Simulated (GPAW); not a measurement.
# FeGe (P6/mmm): the Ge K absorption edge

Wanted: the Ge K-edge spectrum of FeGe (P6/mmm), site by site, with its photon-energy scale.

Method: X-ray absorption from dipole matrix elements to empty bands, plane-wave PAW LDA, in GPAW 26.7.0.

## Step 1: The starting structure

It takes space group P6/mmm (No. 191, hexagonal). The conventional cell has a = 4.998 Å, b = 4.998 Å, c = 4.116 Å, α = 90.00°, β = 90.00°, γ = 120.00°. Nearest to Ge lie 6 Fe at 2.51 Å. Nearest to Ge lie 6 Fe at 2.50 Å. Nearest to Fe lie 4 Fe at 2.50 Å and 6 Ge at 2.50 to 2.51 Å. Farther neighbours are not listed.

Coordinates:

```
Ge Fe
1.0
     4.99760    0.00000    0.00000
    -2.49880    4.32805    0.00000
     0.00000    0.00000    4.11576
Ge Fe
3 3
Direct
  0.66667 0.33333 0.50000
  0.33333 0.66667 0.50000
  0.00000 0.00000 0.00000
  0.00000 0.50000 0.00000
  0.50000 0.50000 0.00000
  0.50000 0.00000 0.00000
```

## Step 2: Ground state of the crystal

The ground state comes first: it tells whether the system has a gap, which decides how the excited electron is treated.

scf.py

```python
import numpy as np
from ase import Atoms
from ase.parallel import parprint, paropen
from gpaw import GPAW, PW, FermiDirac, Mixer, MixerDif, setup_paths
from gpaw.test import gen
setup_paths.insert(0, '.')
gen('Ge', name='nch1s', xcname='LDA', corehole=(1, 0, 0), write_xml=True)
from gpaw.mpi import world
world.barrier()

atoms = Atoms('Ge3Fe3',
    cell=[[4.99760234, 0, 0],
     [-2.49880117, 4.32805058, 0],
     [0, 0, 4.11576135]],
    scaled_positions=[[0.66666667, 0.33333333, 0.5],
     [0.33333333, 0.66666667, 0.5],
     [0, 0, 0],
     [0, 0.5, 0],
     [0.5, 0.5, 0],
     [0.5, 0, 0]],
    magmoms=[0.0, 0.0, 0.0, 4.0, 4.0, 4.0],
    pbc=True)
atoms.calc = calc = GPAW(legacy_gpaw=True, mode=PW(430, force_complex_dtype=True), xc='LDA', setups={0: 'nch1s'},
    kpts={'size': (6, 6, 6), 'gamma': True}, occupations=FermiDirac(0.05),
    charge=0, mixer=MixerDif(0.05, 8, 50), maxiter=150,
    convergence={'density': 0.0001, 'eigenstates': 1e-6}, txt='scf.txt')
energy = atoms.get_potential_energy() + calc.get_reference_energy()
ef = calc.get_fermi_level()
out = dict(energy=energy, fermi=ef, forces=atoms.get_forces().tolist(), magmoms=atoms.get_magnetic_moments().tolist())
parprint(f'all-electron energy {energy:.4f} eV, Fermi level {ef:.4f} eV')
ev = np.array([[calc.get_eigenvalues(k, s) for k in range(len(calc.get_ibz_k_points()))] for s in range(calc.get_number_of_spins())])
out['homo'], out['lumo'], out['counts'] = ev[ev < ef].max(), ev[ev > ef].min(), sorted(set((ev < ef).sum((0, 2)).tolist()))
out['filled'] = (ev[:, 0] < ef).sum(1).tolist()
import json
with paropen('out.json', 'w') as f:
    json.dump(out, f)
```

The run is started by

```sh
$ OMP_NUM_THREADS=1 mpirun -n 4 gpaw python scf.py
```

Numbers of over 12 decimals in the logs are rounded to 6 here.

The log of the run:

```text
Input parameters:
  convergence: {density: 0.0001,
                eigenstates: 1e-06}
  kpts: {gamma: True,
         size: (6, 6, 6)}
  maxiter: 150
  mixer: {backend: pulay,
          beta: 0.05,
          method: difference,
          nmaxold: 8,
          weight: 50}
  mode: {ecut: 430.0,
         force_complex_dtype: True,
         name: pw}
  occupations: {fixmagmom: False,
                name: fermi-dirac,
                width: 0.05}
  setups: {0: nch1s}

Initialize ...

[... PAW data sets ...]

Reference energy: -274727.271257  # eV

Spin-polarized calculation.
Initial magnetic moment: 12.000000

[... convergence settings ...]
Symmetries present (total): 4
  [... symmetry matrices ...]

216 k-points: 6 x 6 x 6 Monkhorst-Pack grid + [1/12,1/12,1/12]
52 k-points in the irreducible part of the Brillouin zone
       k-points in crystal coordinates                weights
   0:     0.00000000    0.00000000    0.00000000          1/216
   1:     0.00000000    0.00000000    0.16666667          2/216
   2:     0.00000000    0.00000000    0.33333333          2/216
   3:     0.00000000    0.00000000    0.50000000          1/216
   4:     0.00000000    0.16666667    0.00000000          2/216
   5:     0.00000000    0.16666667    0.16666667          4/216
   6:     0.00000000    0.16666667    0.33333333          4/216
   7:     0.00000000    0.16666667    0.50000000          2/216
   8:     0.00000000    0.33333333    0.00000000          2/216
   9:     0.00000000    0.33333333    0.16666667          4/216
          ...
  51:     0.50000000    0.50000000    0.50000000          2/216

Wave functions: Plane wave expansion
  Cutoff energy: 430.000 eV
  Number of coefficients (min, max): 1782, 1831
  Pulay-stress correction: 0.000000 eV/Ang^3 (de/decut=0.000000)
  Using FFTW library
  Wavefunction extrapolation:
    Improved wavefunction reuse through dual PAW basis

Occupation numbers: Fermi-Dirac:
  width: 0.0500  # eV

Eigensolver
   Davidson(niter=2)

Densities:
  Coarse grid: 24*24*20 grid
  Fine grid: 48*48*40 grid
  Total Charge: 0.000000

Density mixing:
  Method: difference
  Backend: pulay
  Linear mixing parameter: 0.05
  old densities: 8
  Width of damping distribution: 1.1
  Damping of long wavelength oscillations: 50

[... Hamiltonian set-up ...]
Number of atoms: 6
Number of atomic orbitals: 39
Number of bands in calculation: 33
Number of valence electrons: 36
Bands to converge: occupied

... initialized

Initializing position-dependent things.

Density initialized from atomic densities
Creating initial wave functions:
  33 bands from LCAO basis set

            Ge
                 Ge

        Fe    Fe

          Ge    Fe

Atomic positions and initial magnetic moments

Positions:
   0 Ge     2.498801    1.442684    2.057881    ( 0.0000,  0.0000,  0.0000)
   1 Ge    -0.000000    2.885367    2.057881    ( 0.0000,  0.0000,  0.0000)
   2 Ge     0.000000    0.000000    0.000000    ( 0.0000,  0.0000,  0.0000)
   3 Fe    -1.249401    2.164025    0.000000    ( 0.0000,  0.0000,  4.0000)
   4 Fe     1.249401    2.164025    0.000000    ( 0.0000,  0.0000,  4.0000)
   5 Fe     2.498801    0.000000    0.000000    ( 0.0000,  0.0000,  4.0000)

Unit cell:
           periodic     x           y           z      points  spacing
  1. axis:    yes    4.997602    0.000000    0.000000    24     0.1803
  2. axis:    yes   -2.498801    4.328051    0.000000    24     0.1803
  3. axis:    yes    0.000000    0.000000    4.115761    20     0.2058

  Lengths:   4.997602   4.997602   4.115761
  Angles:   90.000000  90.000000 120.000000

Effective grid spacing dv^(1/3) = 0.1977

iter:   1   -46.674529                   +12.0216
iter:   2   -47.870531   -0.49  -1.05    +7.8625
iter:   3   -47.326267   -0.66  -1.06    +4.7063
iter:   4   -47.540651   -1.58  -1.22    +4.3277
iter:   5   -46.813494   -1.42  -1.18    +4.1582
iter:   6   -47.028169   -1.66  -1.88    +4.0790
iter:   7   -47.236670   -2.09  -1.46    +4.0779
iter:   8   -46.853989   -1.84  -1.33    +4.0578
iter:   9   -46.829454   -2.82  -1.84    +4.0147
iter:  10   -46.816400   -2.71  -2.04    +3.9876
iter:  11   -46.815553c  -3.43  -2.40    +3.9855
iter:  12   -46.815393c  -4.34  -2.50    +3.9621
iter:  13   -46.813320c  -4.04  -2.50    +3.9520
iter:  14   -46.812442c  -4.36  -2.69    +3.9555
iter:  15   -46.812497c  -5.06  -3.25    +3.9494
iter:  16   -46.812423c  -5.14  -3.16    +3.9697
iter:  17   -46.812409c  -5.61  -3.58    +3.9714
iter:  18   -46.812411c  -6.14c -4.06c   +3.9712

Converged after 18 iterations.

Dipole moment: (-0.000000, 0.000000, -0.000000) |e|*Ang

Total magnetic moment: (0.000000, 0.000000, 3.971167)
Local magnetic moments:
   0 Ge ( 0.000000,  0.000000, -0.030302)
   1 Ge ( 0.000000,  0.000000, -0.030302)
   2 Ge ( 0.000000,  0.000000, -0.048354)
   3 Fe ( 0.000000,  0.000000,  1.378707)
   4 Fe ( 0.000000,  0.000000,  1.378707)
   5 Fe ( 0.000000,  0.000000,  1.378982)

Energy contributions relative to reference atoms: (reference = -274727.271257)

Kinetic:        +41.373927
Potential:      -35.056887
External:        +0.000000
XC:             -53.531930
Entropy (-ST):   -0.036438
Local:           +0.420698
SIC:             +0.000000
--------------------------
Free energy:    -46.830630
Extrapolated:   -46.812411

Spin contamination: 0.298302 electrons
Showing only first 2 kpts
                      Up                     Down
 Kpt  Band  Eigenvalues  Occupancy  Eigenvalues  Occupancy
  0    16      7.65028    1.00000      9.05714    0.00114
  0    17      7.69749    1.00000      9.16893    0.00012
  0    18      7.69785    1.00000      9.16932    0.00012
  0    19      8.57821    0.94273      9.65306    0.00000

  1    16      7.64210    1.00000      9.04613    0.00142
  1    17      7.67911    1.00000      9.14241    0.00021
  1    18      7.67946    1.00000      9.14280    0.00021
  1    19      8.65824    0.76859      9.45951    0.00000

Fermi level: 8.71826

No gap
No difference between direct/indirect transitions

Forces in eV/Ang:
  0 Ge    0.00000    0.00003    0.00000
  1 Ge    0.00000   -0.00003    0.00000
  2 Ge    0.00000    0.00000    0.00000
  3 Fe    0.00000    0.00000    0.00000
  4 Fe   -0.00000    0.00000    0.00000
  5 Fe    0.00000   -0.00000    0.00000
Scalar-relativistic atomic LDA calculation for Ge (Germanium, Z=32)
Core hole in 1s state (1s occupation: 2.0)
600 radial gridpoints.
|------------------------------------------------|
|------------------------------------------------|
[... the atom generator's iteration count ...]

Energy contributions:
-------------------------
Kinetic:    +2131.696277
XC:           -76.507741
Potential:  -4150.554705
-------------------------
Total:      -2095.366170

state      eigenvalue         ekin         rmax
-----------------------------------------------
1s^2.0 :  -401.842866   515.090131        0.031
2s^2.0 :   -50.305902    98.964053        0.176
2p^6.0 :   -44.029760    96.564637        0.141
3s^2.0 :    -6.161413    22.614711        0.543
3p^6.0 :    -4.240727    20.252387        0.543
3d^10.0:    -1.086330    14.971427        0.502
4s^2.0 :    -0.438785     2.517022        1.731
4p^2.0 :    -0.148734     1.354017        2.197
-----------------------------------------------
(units: Bohr and Hartree)

Generating PAW setup
Kinetic energy of the core from tauc = 2147.271331
Cutoffs:
rc(s)=1.900
rc(p)=1.900
rc(d)=1.900
rc(vbar)=1.710
rc(comp)=1.900
rc(nct)=1.900

Kinetic energy of the core states: 2123.954199
Charge: 0.0
Core electrons: 28.0
Valence electrons: 4.0
Pseudo-core charge: 2.362372
Shape function alpha=2.770
Pseudo-electron charge 6.607509
state    eigenvalue         norm
--------------------------------
4s(2) :    -0.438785     1.111852
*s    :     0.561215
4p(2) :    -0.148734     1.010717
*p    :     0.851266
*d    :     0.000000
--------------------------------

Diagonalizing with gridspacing h=0.050

state   all-electron     PAW
-------------------------------
4s:      -0.438785    -0.439067
4p:      -0.148734    -0.148919
*d:                    0.033272
*f:                    0.068661
-------------------------------
all-electron energy -274774.0837 eV, Fermi level 8.7183 eV
```

It took 21 s on 4 MPI ranks of Intel Xeon 6975P-C (Granite Rapids), shared host; peak memory 0.27 GiB; 85 s of CPU time.

The mesh shows no gap, so the system is treated as a metal and the core electron is put at the Fermi level (neutral cell).

Site moments (μB): -0.03, -0.03, -0.05, 1.38, 1.38, 1.38.

## Step 3: Spectrum without a core hole, Ge atom 1

This cheap baseline ignores the attraction of the hole: it shows the absorber's empty states as they are in the ground state. The data set with a hole of occupation 0 only carries the core orbital.

The absorber has 6 Fe at 2.51 Å and 3 Ge at 2.89 Å (9-fold, site symmetry -6m2).

xas.py

```python
import numpy as np
from ase import Atoms
from ase.parallel import parprint, paropen
from gpaw import GPAW, PW, FermiDirac, Mixer, MixerDif, setup_paths
from gpaw.test import gen
setup_paths.insert(0, '.')
gen('Ge', name='nch1s', xcname='LDA', corehole=(1, 0, 0), write_xml=True)
from gpaw.mpi import world
world.barrier()

atoms = Atoms('Ge3Fe3',
    cell=[[4.99760234, 0, 0],
     [-2.49880117, 4.32805058, 0],
     [0, 0, 4.11576135]],
    scaled_positions=[[0.66666667, 0.33333333, 0.5],
     [0.33333333, 0.66666667, 0.5],
     [0, 0, 0],
     [0, 0.5, 0],
     [0.5, 0.5, 0],
     [0.5, 0, 0]],
    magmoms=[0.0, 0.0, 0.0, 4.0, 4.0, 4.0],
    pbc=True)
atoms.calc = calc = GPAW(legacy_gpaw=True, mode=PW(430, force_complex_dtype=True), xc='LDA', setups={0: 'nch1s'},
    kpts={'size': (8, 8, 8), 'gamma': True}, occupations=FermiDirac(0.1),
    charge=0, mixer=MixerDif(0.05, 8, 50), maxiter=150,
    convergence={'density': 0.0001, 'eigenstates': 1e-6}, txt='scf.txt')
energy = atoms.get_potential_energy() + calc.get_reference_energy()
ef = calc.get_fermi_level()
out = dict(energy=energy, fermi=ef, forces=atoms.get_forces().tolist(), magmoms=atoms.get_magnetic_moments().tolist())
parprint(f'all-electron energy {energy:.4f} eV, Fermi level {ef:.4f} eV')
ev = np.array([[calc.get_eigenvalues(k, s) for k in range(len(calc.get_ibz_k_points()))] for s in range(calc.get_number_of_spins())])
out['homo'], out['lumo'], out['counts'] = ev[ev < ef].max(), ev[ev > ef].min(), sorted(set((ev < ef).sum((0, 2)).tolist()))
out['filled'] = (ev[:, 0] < ef).sum(1).tolist()

from ase.units import Ha
from gpaw.xas import dipole_matrix_elements
nb = int(calc.get_number_of_electrons() / 2) + 71
top, nb = nb, nb + 8 + nb // 12
nscf = calc.fixed_density(kpts={'size': (4, 4, 4), 'gamma': True}, nbands=nb,
    convergence={'bands': top, 'eigenstates': 5e-3}, maxiter=60, txt='nscf.txt')
cell = atoms.cell.array
ops = [cell.T @ U.T @ np.linalg.inv(cell.T) for U in nscf.wfs.kd.symmetry.op_scc]
E = np.arange(-25, 34, 0.1)
fwhm = np.interp(E, [4, 25], [1.96, 3.5])
Y, X, zero, highest = 0, 0, 1e9, 1e9
for spin in range(nscf.get_number_of_spins()):
    wfs = nscf.wfs
    mine = wfs.bd.get_slice()  # this rank's bands
    A = dipole_matrix_elements(wfs.setups[0])
    eps = np.zeros((wfs.kd.nibzkpts, nb))
    d = np.zeros((3, A.shape[1], wfs.kd.nibzkpts, nb), complex)
    for kpt in wfs.kpt_u:
        if kpt.s == spin and 0 in kpt.P_ani:
            eps[kpt.k, mine] = kpt.eps_n * Ha
            d[:, :, kpt.k, mine] = (kpt.weight * wfs.nspins / 2) ** 0.5 * np.inner(A, kpt.P_ani[0])
    world.sum(eps)
    world.sum(d)
    T = np.einsum('amkn,bmkn->abkn', d, d.conj()).real
    T = sum(np.einsum('ai,ijkn,bj->abkn', R, T, R) for R in ops) / len(ops)
    empty = eps > ef
    zero, highest = min(zero, eps[empty].min()), min(highest, eps[:, top - 1].min())
    lines = [(eps, T, empty)] if spin == 0 else lines + [(eps, T, empty)]
for eps, T, empty in lines:
    f = np.einsum('aakn->akn', T).reshape(3, -1)
    x = eps.ravel() - zero
    w = np.interp(x, E, fwhm) / 2.35482
    g = np.exp(-0.5 * ((E[:, None] - x) / w) ** 2) / (w * (2 * np.pi) ** 0.5)
    Y = Y + (f * empty.ravel()) @ g.T
    X = X + (f * ~empty.ravel()) @ g.T
out.update(E=E.round(2).tolist(), xas=Y.tolist(), xes=X.tolist(), zero=zero, valid=highest - zero, nk=len(eps), nb=nb)
for i in range(0, len(E), 10):
    parprint(f'{E[i]:7.2f}', *(f'{v:10.3e}' for v in Y[:, i]))
import json
with paropen('out.json', 'w') as f:
    json.dump(out, f)
```

The run is started by

```sh
$ OMP_NUM_THREADS=1 mpirun -n 4 gpaw python xas.py
```

The log of the run:

```text
Input parameters:
  convergence: {density: 0.0001,
                eigenstates: 1e-06}
  kpts: {gamma: True,
         size: (8, 8, 8)}
  maxiter: 150
  mixer: {backend: pulay,
          beta: 0.05,
          method: difference,
          nmaxold: 8,
          weight: 50}
  mode: {ecut: 430.0,
         force_complex_dtype: True,
         name: pw}
  occupations: {fixmagmom: False,
                name: fermi-dirac,
[...]
4s:      -0.438785    -0.439067
4p:      -0.148734    -0.148919
*d:                    0.033272
*f:                    0.068661
-------------------------------
all-electron energy -274774.0574 eV, Fermi level 8.7049 eV
 -25.00 8.072e-205 8.021e-205 3.501e-205
 -24.00 1.883e-189 1.871e-189 8.201e-190
 -23.00 1.038e-174 1.032e-174 4.544e-175
 -22.00 1.354e-160 1.347e-160 5.956e-161
[...]
32.00  2.144e-07  2.144e-07  1.958e-07
  33.00  2.226e-07  2.226e-07  2.028e-07
[key lines of the parts left out:]
Converged after 18 iterations.
Dipole moment: (-0.000000, 0.000000, -0.000000) |e|*Ang
Free energy:    -46.874269
Fermi level: 8.70485
```

Elapsed: 51 s, on 4 MPI ranks; peak memory 0.38 GiB.

The Ge K spectrum, Ge atom 1, no core hole (energy from the lowest empty level; intensity scaled to a mean of 1 over the first 20 eV; polarised curves are means over the symmetry-equivalent atoms):

```
E (eV)  isotropic  ε ⊥ c  ε ∥ c
 -2.00       0.01   0.01   0.00
 -1.25       0.05   0.06   0.03
 -0.50       0.19   0.23   0.11
  0.25       0.44   0.54   0.25
  1.00       0.67   0.81   0.39
  1.75       0.84   0.99   0.53
  2.50       1.12   1.35   0.68
  3.25       1.56   1.95   0.77
  4.00       1.86   2.39   0.78
  4.75       1.69   2.17   0.71
  5.50       1.26   1.56   0.66
  6.25       0.85   0.94   0.68
  7.00       0.58   0.51   0.73
  7.75       0.60   0.42   0.95
  8.50       0.83   0.59   1.31
  9.25       1.07   0.83   1.54
 10.00       1.13   0.96   1.48
 10.75       1.08   0.94   1.36
 11.50       1.05   0.87   1.42
 12.25       1.06   0.82   1.53
 13.00       1.04   0.82   1.48
 13.75       0.97   0.84   1.25
 14.50       0.91   0.87   1.00
 15.25       0.89   0.89   0.88
 16.00       0.88   0.88   0.87
 16.75       0.88   0.86   0.92
 17.50       0.88   0.83   0.97
 18.25       0.88   0.83   0.99
 19.00       0.88   0.85   0.94
 19.75       0.89   0.90   0.85
 20.50       0.89   0.96   0.76
 21.25       0.90   0.99   0.72
 22.00       0.87   0.96   0.71
 22.75       0.83   0.90   0.71
 23.50       0.79   0.83   0.71
 24.25       0.76   0.78   0.72
 25.00       0.75   0.75   0.74
 25.75       0.76   0.76   0.76
 26.50       0.78   0.79   0.77
 27.25       0.79   0.81   0.76
 28.00       0.79   0.81   0.75
 28.75       0.78   0.79   0.76
 29.50       0.76   0.76   0.75
 30.25       0.74   0.74   0.72
 31.00       0.72   0.73   0.69
```

Main maxima below 30 eV (height): 4.2 eV (1.86), 9.8 eV (1.13) and 27.4 eV (0.79). A K edge sees empty p states on the absorber.

The same matrix elements for filled bands give the Ge K emission of Ge atom 1 (ground-state approximation; energy from the lowest empty level, largest value 1):

```
E (eV)  emission
-24.00      0.00
-23.25      0.00
-22.50      0.00
-21.75      0.00
-21.00      0.00
-20.25      0.00
-19.50      0.00
-18.75      0.00
-18.00      0.00
-17.25      0.00
-16.50      0.00
-15.75      0.00
-15.00      0.00
-14.25      0.00
-13.50      0.00
-12.75      0.00
-12.00      0.01
-11.25      0.02
-10.50      0.03
 -9.75      0.05
 -9.00      0.05
 -8.25      0.05
 -7.50      0.05
 -6.75      0.12
 -6.00      0.32
 -5.25      0.61
 -4.50      0.86
 -3.75      0.99
 -3.00      0.97
 -2.25      0.79
 -1.50      0.52
 -0.75      0.30
  0.00      0.15
  0.75      0.06
  1.50      0.01
  2.25      0.00
  3.00      0.00
```

Emission maxima: -3.4 eV (1.00).

(Continued in part 2 of 4.)

[Banner, clock and machine lines of the logs are left out without a mark of their own.]

[Logs are printed without paths, hosts, clocks, repeated set-up lines and the standing remarks that a program may print on its own settings, such as how far it seeks lower states.]

[Hosts, paths, dates, database ids (printed as entryN), source tags and the programs' standing remarks are cut or masked in the printed files.]

[Lists of maxima count a maximum above −3 eV only where it reaches 4 % of the highest in the window and stands out from its surroundings by 2 % of it (1.5 % where it reaches 55 %); shoulders and weaker maxima are passed over, and of the rest the first, up to two pre-edge ones and the few strongest are named.]
